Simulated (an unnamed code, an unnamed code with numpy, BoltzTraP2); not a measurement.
# Band extrema and thermoelectric coefficients of HfO2 (invented, started as CdI2), part 2 of 2

Aim: where do the bands of HfO2 (invented, started as CdI2) have their extrema, how heavy are electrons and holes, and what Seebeck coefficient follows?

unnamed code; DFT PBEsol, scalar-relativistic, plane waves, PAW.

So far. Step 6 (Band mesh and path): On this path the gap is indirect, 4.74 eV, with the valence top between K and Γ and the conduction bottom at M. The least direct gap is 5.01 eV. Step 9 (Effective masses): The refined gap is 4.725 eV, 61 meV under the value on the ground-state mesh, which misses an extremum. Spin–orbit coupling is left out, and with these heavy atoms it can move the edges and change the masses.

## Step 10: Transport from the interpolated bands

The bands are interpolated by star functions and summed on a fine mesh. With rigid bands and one relaxation time τ, the Seebeck coefficient is free of τ and the conductivities scale with it.

This step: DFT PBEsol, scalar-relativistic, plane waves, PAW (unnamed code with numpy post-processing).

Numbers from this step:

```yaml
hole_density_of_states_mass_at_300_k: 10.3 m_e, all valleys
electron_density_of_states_mass_at_300_k: 5.28 m_e, all valleys; rough where light
gap_used: 4.725 eV
```

Rigid bands, constant relaxation time; rows that the mesh does not resolve are left out; y agrees with x. Transport, by row, the first 40 of 48 rows:

| T (K) | doping (cm^-3, + holes) | mu - E_VBM (eV) | S x (uV/K) | S z (uV/K) | sigma/tau x (1/(Ω m s)) | sigma/tau z (1/(Ω m s)) | kappa_e/tau x (W/(m K s)) | kappa_e/tau z (W/(m K s)) | S² sigma/tau x (W/(m K² s)) | S² sigma/tau z (W/(m K² s)) | R_H, B along z (cm³/C) | Lorenz number (1e-8 V²/K²) | conductivity mass (m_e) | minority/majority carriers | mean S with tau ~ 1/DOS (uV/K) |
| --- | --- | --- | --- | --- | --- | --- | --- | --- | --- | --- | --- | --- | --- | --- | --- |
| 300 | -1.00e21 | 4.78 | -153.8 | -139.2 | 1.79e19 | 4.98e18 | 1.21e14 | 3.14e13 | 4.24e11 | 9.66e10 | -0.00373 | 2.24 | 2.07 | 4.10e-81 | -90.9 |
| 300 | -3.00e20 | 4.732 | -236.4 | -223.3 | 5.49e18 | 1.60e18 | 3.55e13 | 9.34e12 | 3.07e11 | 8.00e10 | -0.0138 | 2.13 | 2.01 | 8.70e-80 | -171.6 |
| 300 | -1.00e20 | 4.699 | -324.1 | -311.7 | 1.85e18 | 5.46e17 | 1.17e13 | 3.09e12 | 1.94e11 | 5.31e10 | -0.0425 | 2.08 | 1.99 | 9.60e-79 | -258.4 |
| 300 | -3.00e19 | 4.666 | -425.3 | -413.2 | 5.55e17 | 1.65e17 | 3.48e12 | 9.23e11 | 1.00e11 | 2.82e10 | -0.143 | 2.06 | 1.99 | 1.10e-77 | -359.1 |
| 300 | -1.00e19 | 4.637 | -519.2 | -507.2 | 1.85e17 | 5.52e16 | 1.16e12 | 3.07e11 | 5.00e10 | 1.42e10 | -0.43 | 2.05 | 1.99 | 1.10e-76 | -452.9 |
| 300 | -3.00e18 | 4.606 | -622.7 | -610.7 | 5.56e16 | 1.66e16 | 3.47e11 | 9.22e10 | 2.16e10 | 6.18e9 | -1.44 | 2.05 | 1.98 | 1.20e-75 | -556.4 |
| 300 | -1.00e18 | 4.577 | -717.3 | -705.3 | 1.85e16 | 5.53e15 | 1.16e11 | 3.07e10 | 9.54e9 | 2.75e9 | -4.31 | 2.05 | 1.98 | 1.10e-74 | -651 |
| 300 | -1.00e17 | 4.518 | -915.7 | -903.7 | 1.85e15 | 5.53e14 | 1.16e10 | 3.07e9 | 1.55e9 | 4.51e8 | -43.1 | 2.05 | 1.98 | 1.10e-72 | -849.3 |
| 300 | 1.00e17 | 0.2332 | 996.4 | 983.8 | 1.40e15 | 4.62e14 | 7.45e9 | 2.06e9 | 1.39e9 | 4.48e8 | 43.3 | 1.73 | 2.59 | 1.10e-72 | 936.9 |
| 300 | 1.00e18 | 0.1737 | 798 | 785.4 | 1.40e16 | 4.62e15 | 7.45e10 | 2.06e10 | 8.92e9 | 2.85e9 | 4.33 | 1.73 | 2.59 | 1.10e-74 | 738.5 |
| 300 | 3.00e18 | 0.1453 | 703.4 | 690.8 | 4.20e16 | 1.39e16 | 2.23e11 | 6.17e10 | 2.08e10 | 6.62e9 | 1.44 | 1.73 | 2.59 | 1.20e-75 | 643.9 |
| 300 | 1.00e19 | 0.1141 | 599.7 | 587.1 | 1.40e17 | 4.62e16 | 7.45e11 | 2.06e11 | 5.04e10 | 1.59e10 | 0.433 | 1.73 | 2.59 | 1.10e-76 | 540.3 |
| 300 | 3.00e19 | 0.0855 | 505.3 | 492.6 | 4.20e17 | 1.38e17 | 2.23e12 | 6.17e11 | 1.07e11 | 3.36e10 | 0.144 | 1.73 | 2.59 | 1.20e-77 | 446.1 |
| 300 | 1.00e20 | 0.0537 | 402.4 | 389.5 | 1.40e18 | 4.60e17 | 7.44e12 | 2.05e12 | 2.26e11 | 6.98e10 | 0.0429 | 1.73 | 2.6 | 1.00e-78 | 344 |
| 300 | 3.00e20 | 0.0234 | 310.1 | 296.6 | 4.16e18 | 1.37e18 | 2.22e13 | 6.11e12 | 4.00e11 | 1.20e11 | 0.0141 | 1.74 | 2.62 | 1.10e-79 | 253.9 |
| 300 | 1.00e21 | -0.0141 | 213.6 | 198.2 | 1.36e19 | 4.39e18 | 7.32e13 | 1.98e13 | 6.21e11 | 1.72e11 | 0.00398 | 1.75 | 2.67 | 7.40e-81 | 165 |
| 600 | -1.00e21 | 4.737 | -244.4 | -226.8 | 1.70e19 | 4.29e18 | 1.95e14 | 4.48e13 | 1.01e12 | 2.21e11 | -0.00265 | 1.89 | 2.21 | 4.10e-40 | -173 |
| 600 | -3.00e20 | 4.665 | -341.2 | -322.9 | 5.16e18 | 1.34e18 | 5.94e13 | 1.38e13 | 6.00e11 | 1.39e11 | -0.00973 | 1.9 | 2.18 | 5.40e-39 | -265.8 |
| 600 | -1.00e20 | 4.606 | -433.6 | -415.1 | 1.73e18 | 4.51e17 | 1.99e13 | 4.65e12 | 3.24e11 | 7.77e10 | -0.03 | 1.9 | 2.17 | 5.20e-38 | -357.1 |
| 600 | -3.00e19 | 4.542 | -536.5 | -518 | 5.18e17 | 1.36e17 | 5.98e12 | 1.40e12 | 1.49e11 | 3.65e10 | -0.101 | 1.9 | 2.16 | 5.90e-37 | -459.7 |
| 600 | -1.00e19 | 4.485 | -631 | -612.5 | 1.73e17 | 4.54e16 | 1.99e12 | 4.67e11 | 6.88e10 | 1.70e10 | -0.304 | 1.9 | 2.16 | 5.30e-36 | -554 |
| 600 | -3.00e18 | 4.423 | -734.6 | -716.1 | 5.19e16 | 1.36e16 | 5.98e11 | 1.40e11 | 2.80e10 | 6.98e9 | -1.01 | 1.9 | 2.16 | 5.90e-35 | -657.6 |
| 600 | -1.00e18 | 4.366 | -829.3 | -810.8 | 1.73e16 | 4.54e15 | 1.99e11 | 4.67e10 | 1.19e10 | 2.98e9 | -3.04 | 1.9 | 2.16 | 5.30e-34 | -752.3 |
| 600 | -1.00e17 | 4.247 | -1028 | -1009 | 1.73e15 | 4.54e14 | 1.99e10 | 4.67e9 | 1.83e9 | 4.62e8 | -30.4 | 1.9 | 2.16 | 5.30e-32 | -950.7 |
| 600 | 1.00e17 | 0.5238 | 1071 | 1049 | 1.25e15 | 3.58e14 | 9.91e9 | 2.41e9 | 1.44e9 | 3.94e8 | 32.9 | 1.29 | 2.95 | 5.30e-32 | 1043 |
| 600 | 1.00e18 | 0.4047 | 872.3 | 850.9 | 1.25e16 | 3.58e15 | 9.91e10 | 2.41e10 | 9.54e9 | 2.59e9 | 3.29 | 1.29 | 2.95 | 5.30e-34 | 845 |
| 600 | 3.00e18 | 0.3479 | 777.6 | 756.2 | 3.76e16 | 1.07e16 | 2.97e11 | 7.22e10 | 2.28e10 | 6.14e9 | 1.1 | 1.29 | 2.95 | 5.90e-35 | 750.3 |
| 600 | 1.00e19 | 0.2856 | 673.8 | 652.5 | 1.25e17 | 3.58e16 | 9.91e11 | 2.41e11 | 5.70e10 | 1.52e10 | 0.329 | 1.29 | 2.95 | 5.30e-36 | 646.6 |
| 600 | 3.00e19 | 0.2287 | 579.2 | 557.9 | 3.76e17 | 1.07e17 | 2.97e12 | 7.21e11 | 1.26e11 | 3.34e10 | 0.11 | 1.29 | 2.95 | 5.90e-37 | 552.1 |
| 600 | 1.00e20 | 0.1659 | 475.6 | 454.2 | 1.25e18 | 3.56e17 | 9.90e12 | 2.40e12 | 2.83e11 | 7.35e10 | 0.0327 | 1.29 | 2.95 | 5.30e-38 | 448.9 |
| 600 | 3.00e20 | 0.1078 | 381.2 | 359.7 | 3.75e18 | 1.06e18 | 2.97e13 | 7.20e12 | 5.44e11 | 1.37e11 | 0.0108 | 1.3 | 2.97 | 5.70e-39 | 355.7 |
| 600 | 1.00e21 | 0.0408 | 278.4 | 256.7 | 1.24e19 | 3.44e18 | 9.87e13 | 2.39e13 | 9.58e11 | 2.27e11 | 0.00312 | 1.31 | 3 | 4.70e-40 | 256.9 |
| 900 | -1.00e21 | 4.675 | -290.8 | -269.8 | 1.58e19 | 3.70e18 | 2.15e14 | 4.17e13 | 1.34e12 | 2.69e11 | -0.00157 | 1.48 | 2.39 | 2.90e-26 | -233.1 |
| 900 | -3.00e20 | 4.575 | -392 | -370.8 | 4.80e18 | 1.14e18 | 6.56e13 | 1.29e13 | 7.37e11 | 1.57e11 | -0.0059 | 1.49 | 2.36 | 3.60e-25 | -330.2 |
| 900 | -1.00e20 | 4.488 | -485.9 | -464.6 | 1.60e18 | 3.82e17 | 2.20e13 | 4.35e12 | 3.79e11 | 8.26e10 | -0.0183 | 1.49 | 2.36 | 3.30e-24 | -423 |
| 900 | -3.00e19 | 4.394 | -589.4 | -568 | 4.82e17 | 1.15e17 | 6.60e12 | 1.31e12 | 1.67e11 | 3.71e10 | -0.0617 | 1.5 | 2.35 | 3.70e-23 | -526 |
| 900 | -1.00e19 | 4.308 | -684 | -662.6 | 1.61e17 | 3.84e16 | 2.20e12 | 4.37e11 | 7.51e10 | 1.69e10 | -0.186 | 1.5 | 2.35 | 3.30e-22 | -620.5 |
| 900 | -3.00e18 | 4.215 | -787.7 | -766.3 | 4.82e16 | 1.15e16 | 6.60e11 | 1.31e11 | 2.99e10 | 6.76e9 | -0.62 | 1.5 | 2.35 | 3.70e-21 | -724.2 |
| 900 | -1.00e18 | 4.13 | -882.3 | -861 | 1.61e16 | 3.84e15 | 2.20e11 | 4.37e10 | 1.25e10 | 2.85e9 | -1.86 | 1.5 | 2.35 | 3.30e-20 | -818.8 |
| 900 | -1.00e17 | 3.951 | -1081 | -1059 | 1.61e15 | 3.84e14 | 2.20e10 | 4.37e9 | 1.88e9 | 4.31e8 | -18.6 | 1.5 | 2.35 | 3.30e-18 | -1017 |

Mean of the diagonal. Seebeck coefficient against p-type doping:

| p-type doping (cm^-3) | 300 K (μV/K) | 600 K (μV/K) | 900 K (μV/K) |
| --- | --- | --- | --- |
| 1.0e17 | 992 | 1064 | 1093 |
| 1.0e18 | 794 | 865 | 895 |
| 3.0e18 | 699 | 770 | 800 |
| 1.0e19 | 596 | 667 | 696 |
| 3.0e19 | 501 | 572 | 602 |
| 1.0e20 | 398 | 468 | 498 |
| 3.0e20 | 306 | 374 | 403 |
| 1.0e21 | 208 | 271 | 299 |

The density of states has structure finer than the step of the table below, so its rows give means over 0.2 eV, whole bins alone (the curve runs from -1.5 to 6.22 eV). Peaks (eV: height): -1.46: 8.24, -1.02: 4.13, -0.10: 4.47, 5.10: 5.75, 6.14: 5.16.

Density of states against energy, zero at the valence-band maximum; means over each step:

| energy (eV) | density of states (states/eV/cell) |
| --- | --- |
| -1.4 | 6.35 |
| -1.2 | 4.97 |
| -1.0 | 2.69 |
| -0.8 | 1.20 |
| -0.6 | 2.35 |
| -0.4 | 3.66 |
| -0.2 | 3.82 |
| 0.0 | 1.33 |
| 0.2 | 0 |
| 0.4 | 0 |
| 0.6 | 0 |
| 0.8 | 0 |
| 1.0 | 0 |
| 1.2 | 0 |
| 1.4 | 0 |
| 1.6 | 0 |
| 1.8 | 0 |
| 2.0 | 0 |
| 2.2 | 0 |
| 2.4 | 0 |
| 2.6 | 0 |
| 2.8 | 0 |
| 3.0 | 0 |
| 3.2 | 0 |
| 3.4 | 0 |
| 3.6 | 0 |
| 3.8 | 0 |
| 4.0 | 0 |
| 4.2 | 0 |
| 4.4 | 0 |
| 4.6 | 0 |
| 4.8 | 1.34 |
| 5.0 | 4.04 |
| 5.2 | 3.61 |
| 5.4 | 1.66 |
| 5.6 | 1.04 |
| 5.8 | 1.56 |
| 6.0 | 3.80 |

Settings: bands on 18×18×10 points, 1871 star functions (5 a point), sums on 99×99×50; no shift of the gap.

The thermal density-of-states mass of electrons, 5.3 mₑ, agrees with 5.0 mₑ from the curvature and the valley count.

## Step 11: BoltzTraP2

A public code on the same bands checks the own sums.

This step: DFT PBEsol, scalar-relativistic, plane waves, PAW; rigid bands, constant relaxation time (BoltzTraP2 26.3.1).

Started as:

```sh
$ btp2 -vv -n 2 interpolate -m 10 -e -0.16 -E 0.16 boltztrap.boltztrap
$ btp2 -vv -n 2 integrate interpolation.bt2 300:801:250
```

Wall time 5.7 s (2 threads of Arm Neoverse V1, shared host); peak memory 0.43 GiB.

Resolved: 1.6 or more steps of the interpolation mesh to the thermal or Fermi wavevector, and some 400 points in the thermal shell; interpolated between the rows of .condtens and .halltens to the stated doping; y agrees with x. Transport, by row:

| T (K) | doping (cm^-3, + holes) | mu - E_VBM (eV) | S x (uV/K) | S z (uV/K) | sigma/tau x (1/(Ω m s)) | sigma/tau z (1/(Ω m s)) | kappa_e/tau x (W/(m K s)) | kappa_e/tau z (W/(m K s)) | R_H xyz, B along z (cm³/C) | resolved by the mesh |
| --- | --- | --- | --- | --- | --- | --- | --- | --- | --- | --- |
| 300 | -1.00e21 | 4.78 | -154.1 | -139.3 | 1.79e19 | 4.99e18 | 1.21e14 | 3.14e13 | -0.00372 | yes |
| 300 | -3.00e20 | 4.732 | -235.9 | -223.2 | 5.49e18 | 1.60e18 | 3.58e13 | 9.36e12 | -0.0137 | yes |
| 300 | -1.00e20 | 4.699 | -322.9 | -311.4 | 1.85e18 | 5.46e17 | 1.18e13 | 3.10e12 | -0.0423 | yes |
| 300 | -3.00e19 | 4.665 | -423.7 | -412.7 | 5.58e17 | 1.65e17 | 3.53e12 | 9.28e11 | -0.142 | yes |
| 300 | -1.00e19 | 4.637 | -517.5 | -506.6 | 1.86e17 | 5.53e16 | 1.18e12 | 3.09e11 | -0.428 | yes |
| 300 | -1.00e18 | 4.577 | -715.4 | -704.6 | 1.86e16 | 5.53e15 | 1.17e11 | 3.08e10 | -4.28 | yes |
| 300 | 1.00e18 | 0.1737 | 797.8 | 783.4 | 1.41e16 | 4.71e15 | 7.38e10 | 2.08e10 | 4.29 | yes |
| 300 | 1.00e19 | 0.1141 | 599.6 | 585.2 | 1.41e17 | 4.71e16 | 7.43e11 | 2.09e11 | 0.429 | yes |
| 300 | 3.00e19 | 0.0855 | 505.2 | 490.7 | 4.22e17 | 1.41e17 | 2.23e12 | 6.25e11 | 0.143 | yes |
| 300 | 1.00e20 | 0.0537 | 402.3 | 387.7 | 1.40e18 | 4.68e17 | 7.42e12 | 2.08e12 | 0.0425 | yes |
| 300 | 3.00e20 | 0.0233 | 310 | 294.9 | 4.18e18 | 1.39e18 | 2.22e13 | 6.18e12 | 0.0139 | yes |
| 300 | 1.00e21 | -0.0142 | 213.5 | 196.8 | 1.36e19 | 4.43e18 | 7.31e13 | 2.00e13 | 0.00395 | yes |
| 550 | -1.00e21 | 4.746 | -233.1 | -215.9 | 1.72e19 | 4.39e18 | 1.87e14 | 4.41e13 | -0.00283 | yes |
| 550 | -3.00e20 | 4.678 | -328.3 | -310.6 | 5.22e18 | 1.38e18 | 5.70e13 | 1.36e13 | -0.0104 | yes |
| 550 | -1.00e20 | 4.623 | -420.2 | -402.4 | 1.75e18 | 4.65e17 | 1.91e13 | 4.57e12 | -0.0321 | yes |
| 550 | -3.00e19 | 4.565 | -522.9 | -505.1 | 5.25e17 | 1.40e17 | 5.74e12 | 1.37e12 | -0.108 | yes |
| 550 | -1.00e19 | 4.513 | -617.3 | -599.5 | 1.75e17 | 4.68e16 | 1.91e12 | 4.58e11 | -0.325 | yes |
| 550 | -1.00e18 | 4.403 | -815.5 | -797.7 | 1.75e16 | 4.68e15 | 1.90e11 | 4.57e10 | -3.25 | yes |
| 550 | 1.00e18 | 0.3648 | 864.5 | 842.7 | 1.28e16 | 3.74e15 | 9.58e10 | 2.37e10 | 3.39 | yes |
| 550 | 1.00e19 | 0.2556 | 666.2 | 644.3 | 1.28e17 | 3.74e16 | 9.63e11 | 2.38e11 | 0.339 | yes |
| 550 | 3.00e19 | 0.2034 | 571.6 | 549.7 | 3.83e17 | 1.12e17 | 2.89e12 | 7.13e11 | 0.113 | yes |
| 550 | 1.00e20 | 0.1459 | 468 | 446 | 1.27e18 | 3.72e17 | 9.63e12 | 2.37e12 | 0.0338 | yes |
| 550 | 3.00e20 | 0.0924 | 373.7 | 351.7 | 3.81e18 | 1.11e18 | 2.88e13 | 7.11e12 | 0.0111 | yes |
| 550 | 1.00e21 | 0.0305 | 271.4 | 249 | 1.26e19 | 3.58e18 | 9.58e13 | 2.36e13 | 0.00321 | yes |
| 800 | -1.00e21 | 4.697 | -278.4 | -258.6 | 1.62e19 | 3.88e18 | 2.12e14 | 4.36e13 | -0.00192 | yes |
| 800 | -3.00e20 | 4.607 | -378.6 | -358.4 | 4.92e18 | 1.20e18 | 6.49e13 | 1.35e13 | -0.00714 | yes |
| 800 | -1.00e20 | 4.529 | -472.1 | -451.9 | 1.64e18 | 4.03e17 | 2.18e13 | 4.56e12 | -0.0221 | yes |
| 800 | -3.00e19 | 4.445 | -575.5 | -555.2 | 4.94e17 | 1.21e17 | 6.54e12 | 1.37e12 | -0.0743 | yes |
| 800 | -1.00e19 | 4.369 | -670 | -649.7 | 1.65e17 | 4.05e16 | 2.18e12 | 4.57e11 | -0.224 | yes |
| 800 | -1.00e18 | 4.21 | -868.3 | -848.1 | 1.65e16 | 4.05e15 | 2.17e11 | 4.57e10 | -2.24 | yes |
| 800 | 1.00e18 | 0.5681 | 893.6 | 872.7 | 1.18e16 | 3.14e15 | 1.06e11 | 2.54e10 | 2.96 | yes |
| 800 | 1.00e19 | 0.4094 | 695.3 | 674.3 | 1.18e17 | 3.14e16 | 1.07e12 | 2.55e11 | 0.296 | yes |
| 800 | 3.00e19 | 0.3335 | 600.6 | 579.6 | 3.53e17 | 9.41e16 | 3.21e12 | 7.64e11 | 0.0985 | yes |
| 800 | 1.00e20 | 0.25 | 496.9 | 475.9 | 1.18e18 | 3.13e17 | 1.07e13 | 2.55e12 | 0.0295 | yes |
| 800 | 3.00e20 | 0.173 | 402.2 | 381.3 | 3.52e18 | 9.32e17 | 3.21e13 | 7.64e12 | 0.00975 | yes |
| 800 | 1.00e21 | 0.0855 | 298.6 | 277.7 | 1.16e19 | 3.04e18 | 1.07e14 | 2.54e13 | 0.00285 | yes |

Where its mesh resolves the carriers it lies within 2 µV/K of the own sums, in the mean over directions.

## Step 12: A request that does not fit

In this try the input is made faulty on purpose, to show what that does.

An input tried on the way.

This step: DFT PBEsol, scalar-relativistic, plane waves, PAW (unnamed code).

Contents of input.yaml:

```yaml
crystal:
  lattice:
    - [3.2190921715, -3.114e-07, 0.0]
    - [-1.6095458161, 2.7878157533, 0.0]
    - [0.0, 0.0, 5.2225208516]
  atoms:
    - { symbol: Hf, position: [0.0, 0.0, 0.0] }
    - { symbol: O, position: [0.3333333333, 0.6666666667, 0.184783476] }
    - { symbol: O, position: [0.6666666667, 0.3333333333, 0.815216524] }
kpoints:
  mp_grid: { grid: [10, 10, 6] }
hamiltonian:
  xc: pbesol
scf:
  occupations: { method: fixed }
output:
  forces: true
  stress: true
  eigenvalues: true
phonons:
  supercell: [2, 2, 2]
  carrier_mobility: { mesh: [33, 33, 33] }
```

Started as:

```sh
$ dft run input.yaml --threads 2 --pin off --max-ram 5120MiB --backend cpu --events-out ev --progress --plain --runs-dir out
```

Elapsed: 0.15 s, on 2 threads; peak memory 0.21 GiB.

The program refused the input before any cycle.

The program's message: “Error: invalid value for `phonons.carrier_mobility.mesh`: [33, 33, 33] has a division that is odd or under 6; the run checks its convergence on every second point of the mesh, which must leave 3 or mo …”

The fault put into the input: an odd carrier mesh; the run halves it to check convergence, so it must be even.

## Step 13: What came out

- gap: 4.725 eV, indirect
- valence-band maximum: Γ–K at 0.44
- conduction-band minimum: M
- electron masses (mₑ): 0.998, 2.12, 6.46
- electron valleys: 3
- hole masses (mₑ): 1.34, 2.28, 4.6
- hole valleys: 6
- Seebeck coefficient at 300 K, n-type 1e19 cm⁻³ (x, y, z): -519, -519, -507 µV/K
- Seebeck coefficient at 300 K, p-type 1e19 cm⁻³ (x, y, z): 600, 600, 587 µV/K

**Reading.** HfO2 (invented, started as CdI2) has an indirect gap of 4.72 eV at this level, from Γ–K at 0.44 to M, with conductivity masses of 1.8 mₑ (from the curvature) for electrons and 2.1 mₑ for holes. The conduction valley is strongly anisotropic: its heaviest mass is 6.5 times its lightest. A second conduction valley lies only 0.114 eV higher and fills at high doping or temperature. At 1e20 cm⁻³ and 300 K the power factor over τ is larger for holes, by a factor of 1.2; equal relaxation times are assumed, which favours heavy bands. BoltzTraP2 and the finer own interpolation differ by 1 µV/K in the median over 12 shared points, 1 at most. Between 1e17 and 1e18 cm⁻³ the Seebeck coefficient of holes falls by 198 µV/K, the (k/e) ln 10 = 198 µV/K a decade of a non-degenerate gas. The order of the valleys is fragile: by their volume potentials in PBEsol the K valley drops below the M valley at a volume change of about +2.1 %. Semilocal functionals usually give gaps that are too small, and light masses that are too light along with them. Spin–orbit coupling is left out, which can shift and split bands of the heavier elements. The structure was built on a prototype and is not known to exist; its stability against other structures was not tested. Heavy hole masses rest on level differences of a few meV, which the changing plane-wave count disturbs at this cutoff; they can be off by a quarter.

[Launcher and loader lines and one remark on files are left out of these logs.]

[Logs are printed without paths, hosts, clocks, repeated set-up lines and the standing remarks that a program may print on its own settings, such as how far it seeks lower states.]

[Hosts, paths, dates, database ids (printed as entryN), source tags and the programs' standing remarks are cut or masked in the printed files.]
